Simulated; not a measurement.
# What other settings do to the phonons of SiTe2 monolayer (1T)

Which inputs matter for the phonons of SiTe2 monolayer (1T), and which break the run?

Main program and level: unnamed code; DFT LDA, scalar-relativistic, plane waves, PAW; PAW set soft_1.

## (1) Starting point

The cell holds 3 atoms: 1 Si and 2 Te. Its edges and angles: a = 3.714 Å, b = 3.714 Å, c = 30.424 Å, α = 90.0°, β = 90.0°, γ = 120.0°. Vacuum lies along c.

## (2) Zone-centre response

The cell comes from relaxations at this level that are not shown. The zone centre comes first: it holds the modes that light can see, as far as symmetry allows. No field response is asked, since the mesh shows no gap.

File input.yaml:

```yaml
crystal:
  lattice:
    - [3.7141666697, 0.0, 0.0]
    - [-1.8570833348, 3.2165626898, 0.0]
    - [0.0, 0.0, 30.424]
  atoms:
    - { symbol: Si, position: [0.0, 0.0, 0.328687878] }
    - { symbol: Te, position: [0.3333333333, 0.6666666667, 0.3816225242] }
    - { symbol: Te, position: [0.6666666667, 0.3333333333, 0.2757532318] }
  periodic: [true, true, false]
kpoints:
  mp_grid: { grid: [18, 18, 1] }
hamiltonian:
  xc: lda
  pseudopotentials: { kind: paw, paw: { folder: soft_1 }, xc_functional: pbe }
scf:
  occupations: { method: methfessel_paxton, width: 0.2 }
output:
  eigenvalues: true
phonons:
  method: dfpt
```

Launch:

```console
$ dft run input.yaml --threads 8 --pin off --max-ram 16384MiB --backend cpu --events-out ev --progress --plain --runs-dir out
```

Numbers of over 12 decimals in the logs are rounded to 6 here.

The log of the run:

```text
Warning: crystal.symmetry: narrowed to the stabiliser of the run's FFT grids — unitary ops 12 → 6. A phonons.method: dfpt run fills in the rows of the dynamical matrix that it does not solve by its symmetry operations, which is exact only for operations that map its FFT grids onto themselves: filled in by any other, the frequencies could depend on the order in which like atoms are typed, or, by more than the grids' own error, on where the crystal sits among the grids' points. Excluded: 6 operations. The run can therefore solve more perturbations, solve them on more k-points, or both, and cost more. [rest of the remark cut]
Engine: dft, aarch64-unknown-linux-gnu
Pseudopotentials: kind: paw
Pseudopotential: Si, paw, valence charge 4, recommended cutoff 420 eV (normal), soft_1/Si.paw
Pseudopotential: Te, paw, valence charge 16, recommended cutoff 420 eV (normal), soft_1/Te.paw
Functional definition: SPW92
  exchange = slater_x
  correlation = pw_c
Crystal: 3 atoms, lattice volume = 363.471 Å³
Basis set: ecut = 420 eV, 7121 PW (Γ), exchange–correlation on 50×50×432 points (8 copies of the dense FFT grid, shifted against one another)
Bands: 22, of which v1, the nominal top of the filled ones, is band 18 counted from 1 (17 counted from 0)
Symmetry: 12 space group operations
k-points: 91 of 324 (irreducible under 2 space group operations, time reversal used)
Non-local potential: Si, projectors of the file, l = 0: 2, l = 1: 2, l = 2: 1
Non-local potential: Te, projectors of the file, l = 0: 2, l = 1: 2, l = 2: 2, l = 3: 1
PAW form: soft (Blöchl's): semilocal exchange-correlation on the pseudo side does not see the compensation charge
PAW frozen core: Si, regenerated for the run's functional, and the local potential with it (the file was generated under x = pbe(κ = 0.804, μ = 0.219515), c = pbe(β = 0.066725))
PAW frozen core: Te, regenerated for the run's functional, and the local potential with it (the file was generated under x = pbe(κ = 0.804, μ = 0.219515), c = pbe(β = 0.066725))
PAW one-centre angular grid: Si, 110 points (default); XC on 64 Gauss nodes
PAW one-centre angular grid: Te, 590 points (default); XC on 64 Gauss nodes
Initial density: superposition of atomic densities (neutral atoms: chi_scale 0, normalization atom)
Initial wavefunctions: pseudopotential atomic-orbital guess
Functional: x = slater, c = lda
iter 1 solved again at ethr=1.69e-3 eV; its pass at ethr=3.10e-3 eV (dr2=6.10e-1 eV) is discarded
SCF iter   1: F=—  HF=-14263.107104 eV  |F-HF|=—  |Δ(HF+E_count)|=         —  Δρ=9.76e-3  dr2=6.28e-1  ethr=1.69e-3  ⟨swp⟩=1.6  Hψ=20443  notcnv=0
preconditioner: auto → LDOS  [metal: Δε(μ)=0.073 eV  Ē_g=8.673 eV  σ=0.200 eV  W_gap=0.30  n_scr=16 (ndim 8)  ℏωp=7.8 eV  f_vac=0.746  D(μ)=1.36/eV (n_scr^D=6)  β→1.0]
SCF iter   2: F=—  HF=-14263.038773 eV  |F-HF|=—  |Δ(HF+E_count)|=   6.83e-2  S|Δr|=    0.00e0  Δρ=4.61e-3  dr2=3.44e-1  ethr=1.69e-3  ⟨swp⟩=5.2  Hψ=6099  notcnv=0
SCF iter   3: F=—  HF=-14262.975480 eV  |F-HF|=—  |Δ(HF+E_count)|=   6.33e-2  S|Δr|=    0.00e0  Δρ=1.90e-3  dr2=3.17e-2  ethr=9.56e-4  ⟨swp⟩=4.2  Hψ=5881  notcnv=0
SCF iter   4: F=—  HF=-14262.968265 eV  |F-HF|=—  |Δ(HF+E_count)|=   7.22e-3  S|Δr|=    0.00e0  Δρ=2.44e-4  dr2=6.65e-4  ethr=8.81e-5  ⟨swp⟩=3.8  Hψ=4469  notcnv=0
SCF iter   5: F=—  HF=-14262.968139 eV  |F-HF|=—  |Δ(HF+E_count)|=   1.27e-4  S|Δr|=    0.00e0  Δρ=7.22e-5  dr2=2.94e-5  ethr=1.85e-6  ⟨swp⟩=3.6  Hψ=3936  notcnv=0
SCF iter   6: F=—  HF=-14262.968135 eV  |F-HF|=—  |Δ(HF+E_count)|=   3.43e-6  S|Δr|=    0.00e0  Δρ=1.11e-5  dr2=2.74e-7  ethr=8.16e-8  ⟨swp⟩=3.5  Hψ=4880  notcnv=0
SCF iter   7: F=—  HF=-14262.968180 eV  |F-HF|=—  |Δ(HF+E_count)|=   4.48e-5  S|Δr|=    0.00e0  Δρ=1.44e-6  dr2=7.17e-9  ethr=7.60e-10  ⟨swp⟩=3.8  Hψ=4762  notcnv=0
SCF iter   8: F=—  HF=-14262.968180 eV  |F-HF|=—  |Δ(HF+E_count)|=   3.46e-8  S|Δr|=    0.00e0  Δρ=2.77e-7  dr2=1.92e-10  ethr=1.99e-11  ⟨swp⟩=3.4  Hψ=4536  notcnv=0
SCF iter   9: F=-14262.968180 eV  HF=-14262.968180 eV  |F-HF|=3.33e-10  |Δ(HF+E_count)|=   3.16e-9  S|Δr|=    0.00e0  Δρ=5.33e-8  dr2=9.77e-12  ethr=1.00e-12  ⟨swp⟩=18.1  Hψ=18408  notcnv=0
SCF 1 converged in 9 iterations: F = -14262.968180 eV  dr2 = 9.77e-12
  greatest PAW one-centre occupation: 0.999 electrons in one spin orbital (limit 2), on the Te atom at site 2 (counted from 0), in its partial waves of l = 2
DFPT response loops at Γ: preconditioner auto → none (partly filled bands, converged f_vac=0.750); β = 0.50; Broyden in place of MSR1
SCF converged after 9 iterations
Stability not checked: this state was not tested for a lower state beside it, because cold or Methfessel-Paxton smearing, or corrected tetrahedra, fill the levels in a way that the test cannot read (fill_not_monotonic; see scf.lower_state_search)
Free energy (F): -14262.968180 eV
Harris-Foulkes:  -14262.968180 eV  (|F-HF|=3.33e-10)
Internal energy: -14262.968169 eV  (E = F + TS)
E sigma→0 (E₀):  -14262.968177 eV
Entropy (-TS):   -0.000011 eV (-0.004 meV/atom)
Fermi energy:    -4.994594 eV
--- Per-component energies (eV) ---
  E_band       = -997.621701
  E_kinetic    = 389.928507
  E_local      = -59781.578796  (includes V_loc(G=0)·N_el)
  E_nonlocal   = 165.746396
  E_hartree    = 29640.773496
  E_xc         = -300.807425
  E_vxc        = -254.263525  (∫ρ·V_xc dr)
  E_paw        = -9522.374396  (= ΣΔE_a)
  E_vpaw       = -799.001074  (= ΣTr[D̂ρ^β])
  E_aug_tail   = 0.000183  (compensation charges beyond the density's cutoff)
  E_ewald      = 25143.902253
  E_core_change = 1.441615  (= ΣΔE_core)
  E_smearing   = -0.000011  (= −TS)
  E_closure    = 0.000000  (closes the sum)
  Σ components = -14262.968180   (vs F -14262.968180, Δ=0.00e0)
--- Band table (eV; the first three rows and the last of 91) ---
  k-point 0: bands = [... 14 lower, -5.5065, -5.5065, -4.9140, -4.9140, -3.4887, -1.7652, -1.6097, -1.6097]
  k-point 1: bands = [... 14 lower, -6.0359, -5.7168, -5.1365, -4.8012, -3.1656, -1.7944 (-1.7944°), -1.5617, -1.4456]
  k-point 2: bands = [... 14 lower, -6.9419, -6.1043, -5.7534, -4.7037, -2.8505, -1.9901, -1.4013, -0.8885]
  k-point 90: bands = [... 14 lower, -9.1422, -8.3903, -7.1774, -5.9879, -3.9456, -1.9603, -0.4249, 0.1088]
  ° read free of the cell's end (the report's vacuum.weakly_bound_levels)
--- Phonons (Γ-DFPT): 6 representative perturbations + reference, on 91 of 324 k-points (Σ response iterations 22) ---
  ASR residual: 1.295e-4 → 0.000e0 eV/Å²; symmetrization residual: 1.104e-5 eV/Å²
  The last average, over the group as it would stand without the narrowing to the FFT grids, took up to 6.491e-7 eV/Å² of the zone centre's force constants
  ASR residual per site (eV/Å²): 9.24e-6 1.29e-4 1.30e-4
  Γ frequencies (cm⁻¹): 0.00 0.00 0.00 84.23 84.23 148.72 205.39 205.39 302.58
  non-analytic LO–TO correction: not included (Born effective charges unavailable; polar crystals: no LO–TO splitting at Γ)
```

The job ended after 74 s (8 threads of Arm Neoverse V1, shared host; peak memory 2.4 GiB; 9 min of CPU time).

Reading the cycles: dr2 is the Hartree energy of the density residual (eV), the measure of convergence; HF is the Harris–Foulkes estimate of the energy, which meets the free energy F at convergence.

This step gave:

* gap on the k-mesh: 0 eV
* sum-rule residual before enforcement: 1.30e-4 eV/Å²
* point group: -3m
* area per atom: 3.982 Å²
* highest optical mode at the zone centre (no LO-TO term): 302.6 cm⁻¹
* lowest optical zone-centre mode: 84.23 cm⁻¹

Patterns of degenerate modes are one choice out of their space. The modes at Γ (shares of kinetic energy by element, %):

```
mode  frequency (cm⁻¹)  symmetry  Si %  Te %
   1               0.0  acoustic    10    90
   2               0.0  acoustic    10    90
   3               0.0  acoustic    10    90
   4              84.2        Eg     0   100
   5              84.2        Eg     0   100
   6             148.7       A1g     0   100
   7             205.4        Eu    90    10
   8             205.4        Eu    90    10
   9             302.6       A2u    90    10
```

Displacements in mode 5 (84.2 cm⁻¹), the largest set to 1:
```
Si1  0.00  0.00  0.00
Te2 -0.33 -1.00  0.00
Te3  0.33  1.00  0.00
```

Displacements in mode 6 (148.7 cm⁻¹), the largest set to 1:
```
Si1  0.00  0.00  0.00
Te2  0.00  0.00 -1.00
Te3  0.00  0.00  1.00
```

Before it was imposed, the acoustic sum rule was missed by 1.3e-4 eV/Å². Small misses are needed for a sound result but don't prove that mesh and cutoff are converged. The lowest optical mode is real, 84.2 cm⁻¹.

## (3) Phonons on a q mesh

Stability and thermal properties need the whole zone. Linear response on a 6×6×1 q mesh gives force constants as far as a supercell of that size would.

input.yaml, as its differences from that of step 2:

```diff
@@ -21 +21,10 @@
   method: dfpt
+  qmesh: [6, 6, 1]
+  temperatures: { t_max: 1000, t_step: 50 }
+  qpath:
+    path:
+      - [0.0, 0.0, 0.0]
+      - [0.5, 0.0, 0.0]
+      - [0.33333333, 0.33333333, 0.0]
+      - [0.0, 0.0, 0.0]
+    npoints: 10
```

The log of the run:

```text
[...]
Crystal: 3 atoms, lattice volume = 363.471 Å³
Basis set: ecut = 420 eV, 7121 PW (Γ), exchange–correlation on 50×50×432 points (8 copies of the dense FFT grid, shifted against one another)
Bands: 22, of which v1, the nominal top of the filled ones, is band 18 counted from 1 (17 counted from 0)
Symmetry: 12 space group operations
k-points: 37 of 324 (irreducible under 6 space group operations, time reversal used)
[...]
SCF iter  10: F=-14262.968180 eV  HF=-14262.968180 eV  |F-HF|=5.09e-11  |Δ(HF+E_count)|=  1.98e-10  S|Δr|=    0.00e0  Δρ=1.17e-8  dr2=4.20e-13  ethr=1.00e-12  ⟨swp⟩=8.8  Hψ=4535  notcnv=0
SCF 1 converged in 10 iterations: F = -14262.968180 eV  dr2 = 4.20e-13
[...]
phonons: the bands overlap, so this run is a metal and interpolates without the dipole-dipole term. If the crystal is really an insulator or semiconductor, its LO-TO splitting is missing
NSCF: frozen V_eff on 37 k-points
WARN: eigensolver did not converge in 11 slots of this pass, the one above among them; of largest residual over every band (k=4): 1 band(s) unlocked (lowest unlocked band 21, counted from 0; max residual 3.00e-4 eV among the unlocked bands, 3.00e-4 eV over every band); of lowest unlocked band (k=2): band 21
[...]
DFPT response loops at q = (0, 0, 0) (fractional): preconditioner auto → none (partly filled bands, converged f_vac=0.750); β = 0.50; Broyden in place of MSR1
[...]
SCF converged after 10 iterations
[...]
Free energy (F): -14262.968180 eV
[...]
Internal energy: -14262.968169 eV  (E = F + TS)
E sigma→0 (E₀):  -14262.968177 eV
Entropy (-TS):   -0.000011 eV (-0.004 meV/atom)
Fermi energy:    -4.994592 eV
[...]
--- Band table (eV; the first three rows and the last of 37) ---
  k-point 0: bands = [... 14 lower, -5.5065, -5.5065, -4.9140, -4.9140, -3.4887, -1.7652, -1.6097, -1.6097]
  k-point 1: bands = [... 14 lower, -6.0359, -5.7168, -5.1365, -4.8012, -3.1656, -1.7944 (-1.7944°), -1.5617, -1.4456]
  k-point 2: bands = [... 14 lower, -6.9419, -6.1043, -5.7534, -4.7037, -2.8505, -1.9901, -1.4013, -0.8885]
  k-point 36: bands = [... 14 lower, -9.6887, -9.5333, -6.5323, -6.5323, -4.4315, -0.9570, -0.9570, -0.4121]
  ° read free of the cell's end (the report's vacuum.weakly_bound_levels)
--- Phonons (Γ-DFPT): 6 representative perturbations + reference (Σ response iterations 22) ---
  ASR residual: 3.090e-5 → 0.000e0 eV/Å²; symmetrization residual: 8.708e-6 eV/Å²
[...]
ASR residual per site (eV/Å²): 3.09e-5 2.29e-5 2.26e-5
  Γ frequencies (cm⁻¹): 0.00 0.00 0.00 84.23 84.23 148.72 205.39 205.39 302.58
--- Phonons (arbitrary-q DFPT): 7 irreducible q on the 6×6×1 mesh ---
  q = [0.0000, 0.0000, 0.0000] (star 1, of the zone-centre solve; hermiticity 2.04e-6, symmetrization 4.05e-11, taken by the last average 1.06e-7): -0.00 -0.00 0.00 84.23 84.23 148.72 205.39 205.39 302.58
  q = [0.0000, 0.1667, 0.0000] (star 6, 9 solved perturbations on 171 of 324 k-point pairs; hermiticity 2.51e-6, symmetrization 1.69e-10, taken by the last average 1.77e-7): 11.66 30.95 61.75 86.90 103.00 139.96 219.77 244.03 275.38
[...]
q = [0.1667, 0.1667, 0.0000] (star 6, 6 solved perturbations in 1485 linear systems a pass and spin channel, the states on 324 of 324 k-point pairs; hermiticity 5.39e-7, symmetrization 1.30e-10, taken by the last average 2.25e-7): 31.89 64.59 85.39 101.57 110.20 130.79 230.77 264.76 281.40
[...]
sum rule: each row above includes the acoustic sum rule's correction from the zone centre's row sums; it moved no ω² by more than (0.55 cm⁻¹)²
  mesh force constants: q→R imaginary residual 2.48e-18; ASR residual 3.090e-5 → 0.000e0 eV/Å²; symmetrization residual 2.665e-15 eV/Å²
  interpolated dispersion: 31 rows × 9 modes
  density of states and harmonic sums: on the 24×24×1 q-mesh, interpolated from the force constants of a 6×6×1 supercell (no non-analytic term)
  largest difference from the sums on the solved wave vectors: F 3.01e-2 eV, S 3.68e-5 and C_V 6.73e-6 eV/K
  zero-point energy: 0.080645 eV/cell   skipped modes (ω ≤ 0): 3   left out of the sums: 5.79e-4 of the cell's modes: C_V's classical limit lies that fraction below 3 k_B per atom; for a crystal, a wire or a layer, F and S can be off by more, and a phonons.interpolated_qmesh denser along its periods is the remedy for the sampling
```

It took 18 min on 8 threads; peak memory 5.3 GiB; 2.3 h of CPU time.

This step gave:

* sum-rule residual before enforcement: 3.09e-5 eV/Å²
* lowest frequency on the path: 0 cm⁻¹
* highest frequency on the path or at a solved wavevector: 316.2 cm⁻¹
* mean frequency: 144.7 cm⁻¹
* lowest mode on the q mesh (acoustic modes at Γ apart): 11.66 cm⁻¹
* zero-point energy per atom: 26.88 meV
* heat capacity at 300 K: 23.66 J/(mol atoms K)
* vibrational entropy at 300 K: 40.21 J/(mol atoms K)
* edges of the widest gap between branches, on path and mesh: 148.7, 205.4 cm⁻¹

Frequencies (cm⁻¹) solved at each irreducible wavevector; negative means imaginary. Frequencies by wavevector, by row:

```
q in reciprocal lattice units  star  mode 1  mode 2  mode 3  mode 4  mode 5  mode 6  mode 7  mode 8  mode 9
                        0 0 0     1       0       0       0    84.2    84.2   148.7   205.4   205.4   302.6
                   0 0.1667 0     6    11.7    30.9    61.8    86.9     103     140   219.8     244   275.4
                   0 0.3333 0     6    43.8    47.2    78.5    89.7   114.8     128   231.7   251.8   296.9
                     0 -0.5 0     3    52.4    67.4    85.7   101.6   115.7   122.6   239.5   248.7   316.2
              0.1667 0.1667 0     6    31.9    64.6    85.4   101.6   110.2   130.8   230.8   264.8   281.4
              0.1667 0.3333 0    12    56.5    82.1      97   105.5   113.3     119   240.3   252.2   302.9
              0.3333 0.3333 0     2    53.8   101.9   104.8   104.8   109.2   109.2   226.3   282.6   282.6
```

Symmetry leaves 7 wavevectors to solve. The lowest mode among them, the acoustic zeros apart, lies at q = (0, 0.167, 0) and is real, 11.7 cm⁻¹.

## (4) Test: a larger cell

The change under test: a larger cell. A larger cell should soften most modes. Against the base run the input also has a 2×2×1 q mesh and a cap on SCF iterations.

input.yaml, the sections that differ from step 3:

```yaml
crystal:
  lattice:
    - [3.9370166698, 0.0, 0.0]
    - [-1.9685083349, 3.4095564512, 0.0]
    - [0.0, 0.0, 32.24944]
  atoms:
    - { symbol: Si, position: [0.0, 0.0, 0.328687878] }
    - { symbol: Te, position: [0.3333333333, 0.6666666667, 0.3816225242] }
    - { symbol: Te, position: [0.6666666667, 0.3333333333, 0.2757532318] }
  periodic: [true, true, false]
scf:
  occupations: { method: methfessel_paxton, width: 0.2 }
  max_iter: 70
phonons:
  method: dfpt
  qmesh: [2, 2, 1]
  temperatures: { t_max: 1000, t_step: 50 }
  qpath:
    path:
      - [0.0, 0.0, 0.0]
      - [0.5, 0.0, 0.0]
      - [0.33333333, 0.33333333, 0.0]
      - [0.0, 0.0, 0.0]
    npoints: 10
# kpoints, hamiltonian, output: as in step 3
```

The log of the run:

```text
[...]
Crystal: 3 atoms, lattice volume = 432.900 Å³
Basis set: ecut = 420 eV, 8555 PW (Γ), exchange–correlation on 54×54×432 points (8 copies of the dense FFT grid, shifted against one another)
Bands: 22, of which v1, the nominal top of the filled ones, is band 18 counted from 1 (17 counted from 0)
Symmetry: 12 space group operations
k-points: 37 of 324 (irreducible under 6 space group operations, time reversal used)
[...]
SCF iter  10: F=-14262.555721 eV  HF=-14262.555721 eV  |F-HF|=1.09e-11  |Δ(HF+E_count)|=   1.18e-9  S|Δr|=    0.00e0  Δρ=5.68e-9  dr2=9.91e-14  ethr=1.00e-12  ⟨swp⟩=13.5  Hψ=5782  notcnv=0
SCF 1 converged in 10 iterations: F = -14262.555721 eV  dr2 = 9.91e-14
[...]
SCF converged after 10 iterations
[...]
Free energy (F): -14262.555721 eV
[...]
Internal energy: -14262.554684 eV  (E = F + TS)
E sigma→0 (E₀):  -14262.555462 eV
Entropy (-TS):   -0.001037 eV (-0.346 meV/atom)
Fermi energy:    -5.278449 eV
[...]
--- Band table (eV; the first three rows and the last of 37) ---
  k-point 0: bands = [... 14 lower, -5.6746, -5.6746, -5.1737, -5.1737, -4.4797, -2.5656, -2.2527, -2.2527]
  k-point 1: bands = [... 14 lower, -6.1286, -5.8250, -5.3912, -5.1069, -4.1589, -2.4265, -2.2375, -2.2026]
  k-point 2: bands = [... 14 lower, -6.8444, -6.1214, -5.9193, -5.0503, -3.7921, -2.5687, -2.0569, -1.7099]
  k-point 36: bands = [... 14 lower, -9.0858, -8.9243, -6.4616, -6.4616, -4.8488, -1.4999, -1.4999, -0.9887]
[...]
ASR residual: 2.432e-5 → 0.000e0 eV/Å²; symmetrization residual: 8.407e-6 eV/Å²
[...]
ASR residual per site (eV/Å²): 2.43e-5 1.69e-5 1.72e-5
  Γ frequencies (cm⁻¹): 0.00 0.00 0.00 59.03 59.03 91.97 91.97 115.25 205.01
--- Phonons (arbitrary-q DFPT): 2 irreducible q on the 2×2×1 mesh ---
[...]
interpolated dispersion: 31 rows × 9 modes
[...]
```

Run time: 2.9 min. Hardware: 8 threads; peak memory 2.6 GiB.

The run finished. A setting was moved off its sound value on purpose, so it serves as a test and not as the result.

The fault put into the input: a cell 6 % too long on each side.

[end of part 1 of 2]

[Logs are printed without paths, hosts, clocks, repeated set-up lines and the standing remarks that a program may print on its own settings, such as how far it seeks lower states.]

[Hosts, paths, dates, database ids (printed as entryN), source tags and the programs' standing remarks are cut or masked in the printed files.]
